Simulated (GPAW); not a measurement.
# Ballistic transport through a carbon nanotube (3, 3); a Na atom over a ring, cheap and dear

Aim: T(E), conductance and thermopower of a carbon nanotube (3, 3); a Na atom over a ring, and what cheaper settings cost in accuracy.

Main program and level: GPAW 26.7.0; GPAW LCAO, PAW setups; Landauer transmission from Green's functions with principal layers (ASE), zero bias.

## (1) Starting point

The cell holds 145 atoms: 144 C and 1 Na. Cell: a = 12.068 Å, b = 12.068 Å, c = 29.514 Å, α = 90.0°, β = 90.0°, γ = 90.0°. Regions: left lead, 60 atoms (60 C); channel, 25 atoms (24 C and 1 Na); right lead, 60 atoms (60 C). Vacuum lies along a and b. The structure is stacked along c, and the current runs across the ab planes.

## (2) GPAW, szp

The second zeta is dropped, the polarisation orbitals stay.

run.py reads:

```python
import json
import numpy as np
from ase import Atoms
from ase.transport.calculators import TransportCalculator
from gpaw import GPAW, FermiDirac
from gpaw.lcao.tools import get_lcao_hamiltonian
from scipy.linalg import eigh

# The junction with lead layers at both ends, along the third cell vector
device = Atoms(
    ['C', 'C', 'C', 'C', 'C', 'C', 'C', 'C', 'C', 'C', 'C', 'C', 'C', 'C', 'C', 'C', 'C', 'C', 'C', 'C', 'C', 'C', 'C', 'C', 'C', 'C', 'C', 'C', 'C', 'C', 'C', 'C', 'C', 'C', 'C', 'C', 'C', 'C', 'C', 'C', 'C', 'C', 'C', 'C', 'C', 'C', 'C', 'C', 'C', 'C', 'C', 'C', 'C', 'C', 'C', 'C', 'C', 'C', 'C', 'C', 'C', 'C', 'C', 'C', 'C', 'C', 'Na', 'C', 'C', 'C', 'C', 'C', 'C', 'C', 'C', 'C', 'C', 'C', 'C', 'C', 'C', 'C', 'C', 'C', 'C', 'C', 'C', 'C', 'C', 'C', 'C', 'C', 'C', 'C', 'C', 'C', 'C', 'C', 'C', 'C', 'C', 'C', 'C', 'C', 'C', 'C', 'C', 'C', 'C', 'C', 'C', 'C', 'C', 'C', 'C', 'C', 'C', 'C', 'C', 'C', 'C', 'C', 'C', 'C', 'C', 'C', 'C', 'C', 'C', 'C', 'C', 'C', 'C', 'C', 'C', 'C', 'C', 'C', 'C', 'C', 'C', 'C', 'C', 'C', 'C'],
    positions=[
        [4.12267, 6.72967, 0.61488],
        [5.01700, 7.79550, 0.61488],
        [5.01700, 4.27250, 0.61488],
        [6.38720, 4.03090, 0.61488],
        [7.59213, 7.34143, 0.61488],
        [8.06800, 6.03400, 0.61488],
        [4.00000, 6.03400, 1.84463],
        [4.47587, 4.72657, 1.84463],
        [5.68080, 8.03710, 1.84463],
        [7.05100, 7.79550, 1.84463],
        [7.05100, 4.27250, 1.84463],
        [7.94534, 5.33833, 1.84463],
        [4.12267, 6.72967, 3.07439],
        [5.01700, 7.79550, 3.07439],
        [5.01700, 4.27250, 3.07439],
        [6.38720, 4.03090, 3.07439],
        [7.59213, 7.34143, 3.07439],
        [8.06800, 6.03400, 3.07439],
        [4.00000, 6.03400, 4.30415],
        [4.47587, 4.72657, 4.30415],
        [5.68080, 8.03710, 4.30415],
        [7.05100, 7.79550, 4.30415],
        [7.05100, 4.27250, 4.30415],
        [7.94534, 5.33833, 4.30415],
        [4.12267, 6.72967, 5.53390],
        [5.01700, 7.79550, 5.53390],
        [5.01700, 4.27250, 5.53390],
        [6.38720, 4.03090, 5.53390],
        [7.59213, 7.34143, 5.53390],
        [8.06800, 6.03400, 5.53390],
[... 109 atom lines left out ...]
        [4.00000, 6.03400, 28.89927],
        [4.47587, 4.72657, 28.89927],
        [5.68080, 8.03710, 28.89927],
        [7.05100, 7.79550, 28.89927],
        [7.05100, 4.27250, 28.89927],
        [7.94534, 5.33833, 28.89927]],
    cell=[[12.068, 0.0, 0.0], [0.0, 12.068, 0.0], [0.0, 0.0, 29.51415]],
    pbc=True,
    magmoms=[0.0, 0.0, 0.0, 0.0, 0.0, 0.0, 0.0, 0.0, 0.0, 0.0, 0.0, 0.0, 0.0, 0.0, 0.0, 0.0, 0.0, 0.0, 0.0, 0.0, 0.0, 0.0, 0.0, 0.0, 0.0, 0.0, 0.0, 0.0, 0.0, 0.0, 0.0, 0.0, 0.0, 0.0, 0.0, 0.0, 0.0, 0.0, 0.0, 0.0, 0.0, 0.0, 0.0, 0.0, 0.0, 0.0, 0.0, 0.0, 0.0, 0.0, 0.0, 0.0, 0.0, 0.0, 0.0, 0.0, 0.0, 0.0, 0.0, 0.0, 0.0, 0.0, 0.0, 0.0, 0.0, 0.0, 0.0, 0.0, 0.5, 0.0, 0.0, 0.0, 0.0, 0.0, 0.0, 0.5, 0.0, 0.0, 0.0, 0.0, 0.0, 0.0, 0.0, 0.0, 0.0, 0.0, 0.0, 0.0, 0.0, 0.0, 0.0, 0.0, 0.0, 0.0, 0.0, 0.0, 0.0, 0.0, 0.0, 0.0, 0.0, 0.0, 0.0, 0.0, 0.0, 0.0, 0.0, 0.0, 0.0, 0.0, 0.0, 0.0, 0.0, 0.0, 0.0, 0.0, 0.0, 0.0, 0.0, 0.0, 0.0, 0.0, 0.0, 0.0, 0.0, 0.0, 0.0, 0.0, 0.0, 0.0, 0.0, 0.0, 0.0, 0.0, 0.0, 0.0, 0.0, 0.0, 0.0, 0.0, 0.0, 0.0, 0.0, 0.0, 0.0])

# One principal layer of the lead: the first 36 atoms of the device
lead = Atoms(
    ['C', 'C', 'C', 'C', 'C', 'C', 'C', 'C', 'C', 'C', 'C', 'C', 'C', 'C', 'C', 'C', 'C', 'C', 'C', 'C', 'C', 'C', 'C', 'C', 'C', 'C', 'C', 'C', 'C', 'C', 'C', 'C', 'C', 'C', 'C', 'C'],
    positions=[
        [4.12267, 6.72967, 0.61488],
        [5.01700, 7.79550, 0.61488],
        [5.01700, 4.27250, 0.61488],
        [6.38720, 4.03090, 0.61488],
        [7.59213, 7.34143, 0.61488],
        [8.06800, 6.03400, 0.61488],
        [4.00000, 6.03400, 1.84463],
        [4.47587, 4.72657, 1.84463],
        [5.68080, 8.03710, 1.84463],
        [7.05100, 7.79550, 1.84463],
        [7.05100, 4.27250, 1.84463],
        [7.94534, 5.33833, 1.84463],
        [4.12267, 6.72967, 3.07439],
        [5.01700, 7.79550, 3.07439],
        [5.01700, 4.27250, 3.07439],
        [6.38720, 4.03090, 3.07439],
        [7.59213, 7.34143, 3.07439],
        [8.06800, 6.03400, 3.07439],
        [4.00000, 6.03400, 4.30415],
        [4.47587, 4.72657, 4.30415],
        [5.68080, 8.03710, 4.30415],
        [7.05100, 7.79550, 4.30415],
        [7.05100, 4.27250, 4.30415],
        [7.94534, 5.33833, 4.30415],
        [4.12267, 6.72967, 5.53390],
        [5.01700, 7.79550, 5.53390],
        [5.01700, 4.27250, 5.53390],
        [6.38720, 4.03090, 5.53390],
        [7.59213, 7.34143, 5.53390],
        [8.06800, 6.03400, 5.53390],
        [4.00000, 6.03400, 6.76366],
        [4.47587, 4.72657, 6.76366],
        [5.68080, 8.03710, 6.76366],
        [7.05100, 7.79550, 6.76366],
        [7.05100, 4.27250, 6.76366],
        [7.94534, 5.33833, 6.76366]],
    cell=[[12.068, 0.0, 0.0], [0.0, 12.068, 0.0], [0.0, 0.0, 7.37854]],
    pbc=True,
    magmoms=[0.0, 0.0, 0.0, 0.0, 0.0, 0.0, 0.0, 0.0, 0.0, 0.0, 0.0, 0.0, 0.0, 0.0, 0.0, 0.0, 0.0, 0.0, 0.0, 0.0, 0.0, 0.0, 0.0, 0.0, 0.0, 0.0, 0.0, 0.0, 0.0, 0.0, 0.0, 0.0, 0.0, 0.0, 0.0, 0.0])

settings = dict(mode='lcao', basis='szp(dzp)', xc='PBE', h=0.2,
                occupations=FermiDirac(0.1), maxiter=250,
                mixer=dict(beta=0.05, nmaxold=8, weight=100.0),
                convergence=dict(density=0.0001))
energies = np.arange(-2, 2 + 1e-9, 0.05)
eta = 0.0001
n1, n2 = 1, 1
# k and -k transmit alike, so half of the mesh across the current serves
mesh = [(i, j) for i in range(n1) for j in range(n2) if (i, j) <= (-i % n1, -j % n2)]
weights = np.array([1 if (i, j) == (-i % n1, -j % n2) else 2 for i, j in mesh]) / (n1 * n2)

# [... helper functions left out ...]
fermi_lead = ground_state(lead, (1, 1, 15), 'lead.txt')
fermi_device = ground_state(device, (1, 1, 3), 'device.txt')
# [... loop over the mesh left out, but for ...]
        # Shift the lead onto the potential of the device's first layer
        shift = ((H[:, 0, 0] - H0[:, 0, 0]) / S0[0, 0]).real.mean()
# [...]
kT = 8.617333e-5 * 77
bias = [0.1, 0.2, 0.5, 1.0, 1.5, 2.0]
# [... integrals and printing left out ...]
```

On the command line:

```console
> OMP_NUM_THREADS=1 OPENBLAS_NUM_THREADS=1 python run.py
```

The log of the run:

```text
basis functions: device 1306, principal layer 324
Fermi level: lead -2.5809 eV, device -2.2446 eV; lead shifted by -0.0143 eV
largest coupling past the next layer 4.02e-15 eV, largest misfit of the first layer 0.079 eV
  E-E_F (eV)   T up        T down      [channel counts left out]
    -2.000    9.9884e-01  9.9885e-01
    -1.950    9.9880e-01  9.9881e-01
    -1.900    9.9876e-01  9.9877e-01
    -1.850    9.9873e-01  9.9874e-01
    -1.800    9.9870e-01  9.9871e-01
    -1.750    9.9868e-01  9.9869e-01
    -1.700    9.9866e-01  9.9867e-01
    -1.650    9.9864e-01  9.9865e-01
    -1.600    9.9863e-01  9.9864e-01
    -1.550    9.9862e-01  9.9863e-01
    -1.500    9.9861e-01  9.9862e-01
    -1.450    9.9861e-01  9.9862e-01
    -1.400    9.9860e-01  9.9861e-01
    -1.350    9.9860e-01  9.9861e-01
    -1.300    9.9860e-01  9.9861e-01
    -1.250    9.9861e-01  9.9863e-01
[...]
1.650    4.8815e+00  4.8804e+00
     1.700    4.8851e+00  4.8842e+00
     1.750    4.8949e+00  4.8941e+00
     1.800    4.9027e+00  4.9019e+00
     1.850    4.9095e+00  4.9088e+00
     1.900    4.9156e+00  4.9150e+00
     1.950    4.9211e+00  4.9206e+00
     2.000    4.9261e+00  4.9256e+00
conductance at 77 K: 1.9964 G0 a cell; thermopower 0.005529 uV/K
current from the zero-bias T(E) at 0.1 V: 15.468 uA
current from the zero-bias T(E) at 0.2 V: 30.934 uA
current from the zero-bias T(E) at 0.5 V: 77.308 uA
current from the zero-bias T(E) at 1.0 V: 153.58 uA
current from the zero-bias T(E) at 1.5 V: 223.77 uA
current from the zero-bias T(E) at 2.0 V: 333.52 uA
```

It took 39 min on 1 thread of Arm Neoverse V1, shared host; peak memory 3.7 GiB.

This step gave:

```yaml
conductance: 1.996 G₀
largest_coupling_past_the_next_principal_layer: 4.02e-15 eV
largest_misfit_of_the_first_principal_layer: 0.07904 eV
shift_that_aligns_the_lead: -0.01425 eV
basis_functions_of_the_junction: 1306
basis_functions_of_a_principal_layer: 324
transmission_at_the_fermi_level_spin_up: 1.996
transmission_at_the_fermi_level_spin_down: 1.996
```

Each spin. Transmission, zone mean against energy, zero at the Fermi level:

```csv
energy (eV),"T, spin up","T, spin down"
-2.00,0.999,0.999
-1.85,0.999,0.999
-1.70,0.999,0.999
-1.60,0.999,0.999
-1.45,0.999,0.999
-1.30,0.999,0.999
-1.15,1.98,1.98
-1.05,1.97,1.97
-0.90,1.98,1.98
-0.75,1.99,1.99
-0.60,1.99,1.99
-0.50,2.00,2.00
-0.35,2.00,2.00
-0.20,2.00,2.00
-0.05,2.00,2.00
0.00,2.00,2.00
0.05,2.00,2.00
0.20,1.99,1.99
0.35,1.98,1.98
0.50,1.75,1.75
0.60,1.74,1.74
0.75,1.81,1.81
0.90,4.18,4.18
1.05,4.64,4.64
1.15,4.69,4.69
1.30,4.78,4.78
1.45,4.83,4.83
1.60,4.87,4.87
1.70,4.89,4.88
1.85,4.91,4.91
2.00,4.93,4.93
```

Not self-consistent under bias; the bias window is split evenly. Current through one cell, from the zero-bias transmission against bias:

```csv
bias (V),"current through one cell, from the zero-bias transmission (μA)"
0.100,15.5
0.200,30.9
0.500,77.3
1.000,154
1.500,224
2.000,334
```

Table of transmission of the three most open eigenchannels by energy, zero at the Fermi level:

```csv
energy (eV),channel 1 up,channel 2 up,channel 3 up,channel 1 down,channel 2 down,channel 3 down
-2.0000,0.999,4.3e-12,2.8e-12,0.999,4.3e-12,2.8e-12
-1.7500,0.999,0,0,0.999,0,0
-1.5000,0.999,0,0,0.999,0,0
-1.2500,0.999,1.4e-5,0,0.999,1.4e-5,0
-1.0000,0.999,0.978,0,0.999,0.978,0
-0.7500,0.999,0.993,0,0.999,0.993,0
-0.5000,0.999,0.997,0,0.999,0.997,0
-0.2500,0.999,0.998,0,0.999,0.998,0
0.0000,0.999,0.998,0,0.999,0.998,0
0.2500,0.997,0.993,0,0.997,0.993,0
0.5000,0.985,0.767,4.7e-10,0.985,0.765,4.7e-10
0.7500,0.993,0.815,6.0e-6,0.993,0.816,6.0e-6
1.0000,0.997,0.979,0.929,0.997,0.980,0.928
1.2500,0.998,0.996,0.981,0.998,0.995,0.980
1.5000,0.999,0.997,0.992,0.999,0.997,0.992
1.7500,0.999,0.998,0.996,0.999,0.998,0.996
2.0000,0.999,0.999,0.997,0.999,0.999,0.997
```

Couplings past the next layer reach 4.0e-15 eV, small enough to drop; the matrix elements of the cell's first layer differ from the bulk lead's by up to 0.079 eV. That layer keeps its own values in the calculation, and only beyond it is the lead taken as perfect.

## (3) Minimal basis, basis sz(dzp)

The minimal basis is the cheapest rung: no second zeta and no polarisation.

run.py: that of step 2 with these lines changed.

```diff
@@ -97,3 +97,3 @@
 
-settings = dict(mode='lcao', basis='szp(dzp)', xc='PBE', h=0.2,
+settings = dict(mode='lcao', basis='sz(dzp)', xc='PBE', h=0.2,
                 occupations=FermiDirac(0.1), maxiter=250,
```

The log of the run:

```text
basis functions: device 583, principal layer 144
Fermi level: lead -3.6555 eV, device -3.2657 eV; lead shifted by -0.0181 eV
largest coupling past the next layer 3.28e-15 eV, largest misfit of the first layer 0.076 eV
  E-E_F (eV)   T up        T down      [channel counts left out]
    -2.000    9.9888e-01  9.9888e-01
    -1.950    9.9884e-01  9.9884e-01
    -1.900    9.9881e-01  9.9881e-01
    -1.850    9.9878e-01  9.9878e-01
    -1.800    9.9875e-01  9.9876e-01
    -1.750    9.9873e-01  9.9874e-01
    -1.700    9.9872e-01  9.9872e-01
    -1.650    9.9871e-01  9.9871e-01
    -1.600    9.9870e-01  9.9870e-01
    -1.550    9.9870e-01  9.9870e-01
    -1.500    9.9870e-01  9.9870e-01
    -1.450    9.9870e-01  9.9870e-01
    -1.400    9.9870e-01  9.9871e-01
    -1.350    9.9871e-01  9.9872e-01
    -1.300    1.9778e+00  1.9778e+00
    -1.250    1.9807e+00  1.9807e+00
[...]
1.650    4.7334e+00  4.7321e+00
     1.700    4.7594e+00  4.7582e+00
     1.750    4.7822e+00  4.7810e+00
     1.800    4.8026e+00  4.8015e+00
     1.850    4.8210e+00  4.8200e+00
     1.900    4.8381e+00  4.8372e+00
     1.950    4.8571e+00  4.8563e+00
     2.000    4.8566e+00  4.8559e+00
conductance at 77 K: 1.9955 G0 a cell; thermopower 0.008206 uV/K
current from the zero-bias T(E) at 0.1 V: 15.461 uA
current from the zero-bias T(E) at 0.2 V: 30.92 uA
current from the zero-bias T(E) at 0.5 V: 77.282 uA
current from the zero-bias T(E) at 1.0 V: 154.36 uA
current from the zero-bias T(E) at 1.5 V: 229.69 uA
current from the zero-bias T(E) at 2.0 V: 288.36 uA
```

It took 7.2 min on 1 thread; peak memory 2.2 GiB.

This step gave:

```yaml
conductance: 1.995 G₀
largest_coupling_past_the_next_principal_layer: 3.28e-15 eV
largest_misfit_of_the_first_principal_layer: 0.07586 eV
shift_that_aligns_the_lead: -0.01811 eV
basis_functions_of_the_junction: 583
basis_functions_of_a_principal_layer: 144
```

Each spin. Table of transmission, zone mean by energy, zero at the Fermi level:

```csv
energy (eV),"T, spin up","T, spin down"
-2.00,0.999,0.999
-1.85,0.999,0.999
-1.70,0.999,0.999
-1.60,0.999,0.999
-1.45,0.999,0.999
-1.30,1.98,1.98
-1.15,1.98,1.98
-1.05,1.98,1.98
-0.90,1.99,1.99
-0.75,2.00,2.00
-0.60,2.00,2.00
-0.50,2.00,2.00
-0.35,2.00,2.00
-0.20,2.00,2.00
-0.05,2.00,2.00
0.00,2.00,2.00
0.05,1.99,1.99
0.20,1.99,1.99
0.35,1.99,1.99
0.50,1.97,1.97
0.60,1.94,1.94
0.75,1.70,1.70
0.90,0.988,0.988
1.05,1.01,1.01
1.15,0.998,0.998
1.30,4.14,4.13
1.45,4.56,4.56
1.60,4.70,4.70
1.70,4.76,4.76
1.85,4.82,4.82
2.00,4.86,4.86
```

Not self-consistent under bias; the bias window is split evenly. Current through one cell, from the zero-bias transmission against bias:

```csv
bias (V),"current through one cell, from the zero-bias transmission (μA)"
0.100,15.5
0.200,30.9
0.500,77.3
1.000,154
1.500,230
2.000,288
```

The transmission of the three most open eigenchannels by energy, zero at the Fermi level:

```csv
energy (eV),channel 1 up,channel 2 up,channel 3 up,channel 1 down,channel 2 down,channel 3 down
-2.000,0.999,2.2e-12,1.4e-12,0.999,2.2e-12,1.4e-12
-1.800,0.999,0,0,0.999,0,0
-1.600,0.999,0,0,0.999,0,0
-1.400,0.999,1.6e-9,0,0.999,1.6e-9,0
-1.200,0.999,0.980,0,0.999,0.980,0
-1.000,0.999,0.988,0,0.999,0.988,0
-0.800,0.999,0.996,0,0.999,0.996,0
-0.600,0.999,0.998,0,0.999,0.998,0
-0.400,0.999,0.998,0,0.999,0.998,0
-0.200,0.999,0.998,0,0.999,0.998,0
0.000,0.998,0.997,0,0.998,0.997,0
0.200,0.998,0.995,0,0.998,0.995,0
0.400,0.995,0.987,0,0.995,0.987,0
0.600,0.980,0.958,0,0.980,0.958,0
0.800,0.848,0.451,1.5e-10,0.849,0.449,1.5e-10
1.000,0.905,0.00849,6.3e-9,0.905,0.00842,6.4e-9
1.200,0.999,0.687,0.599,0.999,0.687,0.598
1.400,0.996,0.987,0.940,0.996,0.987,0.939
1.600,0.998,0.995,0.972,0.998,0.995,0.972
1.800,0.999,0.996,0.985,0.999,0.996,0.985
2.000,0.999,0.998,0.991,0.999,0.998,0.991
```

At the Fermi level the transmission is 2.00 (T, spin up) and 2.00 (T, spin down). The current reaches 288 μA at 2 V, close to what the ratio of current to bias at 0.1 V would give.

## (4) LDA in the szp basis: xc = "LDA"

Back in the szp basis, the functional changes from PBE to LDA, to set the spread between functionals beside that between bases.

run.py: that of step 3 with these lines changed.

```diff
@@ -97,3 +97,3 @@
 
-settings = dict(mode='lcao', basis='sz(dzp)', xc='PBE', h=0.2,
+settings = dict(mode='lcao', basis='szp(dzp)', xc='LDA', h=0.2,
                 occupations=FermiDirac(0.1), maxiter=250,
```

The log of the run:

```text
basis functions: device 1306, principal layer 324
Fermi level: lead -2.8118 eV, device -2.4771 eV; lead shifted by -0.0169 eV
largest coupling past the next layer 4.02e-15 eV, largest misfit of the first layer 0.074 eV
  E-E_F (eV)   T up        T down      [channel counts left out]
    -2.000    9.9886e-01  9.9886e-01
    -1.950    9.9881e-01  9.9881e-01
    -1.900    9.9877e-01  9.9877e-01
[...]
1.950    4.9194e+00  4.9193e+00
     2.000    4.9245e+00  4.9244e+00
conductance at 77 K: 1.9965 G0 a cell; thermopower 0.004061 uV/K
current from the zero-bias T(E) at 0.1 V: 15.469 uA
current from the zero-bias T(E) at 0.2 V: 30.936 uA
current from the zero-bias T(E) at 0.5 V: 77.315 uA
current from the zero-bias T(E) at 1.0 V: 153.93 uA
current from the zero-bias T(E) at 1.5 V: 224.37 uA
current from the zero-bias T(E) at 2.0 V: 328.96 uA
```

The job ended after 44 min (1 thread; peak memory 3.7 GiB).

This step gave:

- conductance: 1.997 G₀
- largest coupling past the next principal layer: 4.02e-15 eV
- largest misfit of the first principal layer: 0.07401 eV
- shift that aligns the lead: -0.01693 eV
- basis functions of the junction: 1306
- basis functions of a principal layer: 324
- transmission at the Fermi level, spin up: 1.997
- transmission at the Fermi level, spin down: 1.997

Each spin. Table of transmission, zone mean by energy, zero at the Fermi level:

```csv
energy (eV),"T, spin up","T, spin down"
-2.00,0.999,0.999
-1.85,0.999,0.999
-1.70,0.999,0.999
-1.60,0.999,0.999
-1.45,0.999,0.999
-1.30,0.999,0.999
-1.15,1.97,1.97
-1.05,1.97,1.97
-0.90,1.98,1.98
-0.75,1.99,1.99
-0.60,1.99,1.99
-0.50,2.00,2.00
-0.35,2.00,2.00
-0.20,2.00,2.00
-0.15,2.00,2.00
-0.05,2.00,2.00
0.00,2.00,2.00
0.05,2.00,2.00
0.20,1.99,1.99
0.35,1.98,1.98
0.50,1.86,1.86
0.60,1.53,1.53
0.75,1.58,1.58
0.90,4.02,4.02
1.05,4.60,4.60
1.15,4.68,4.68
1.30,4.77,4.77
1.45,4.83,4.83
1.60,4.86,4.86
1.70,4.88,4.88
1.85,4.91,4.91
2.00,4.92,4.92
```

The conductance equals that of the szp run to 0.2 %.

## (5) Cost and result by level

Times are for 1 thread of Arm Neoverse V1, shared host. Results by setting:

```csv
no.,run,conductance (G₀),time,memory (GiB)
1,szp,1.996,39 min,3.7
2,sz,1.995,7.2 min,2.2
3,szp LDA,1.997,44 min,3.7
```

(Continued in part 2 of 2.)

[Logs are printed without paths, hosts, clocks, repeated set-up lines and the standing remarks that a program may print on its own settings, such as how far it seeks lower states.]

[Hosts, paths, dates, database ids (printed as entryN), source tags and the programs' standing remarks are cut or masked in the printed files.]
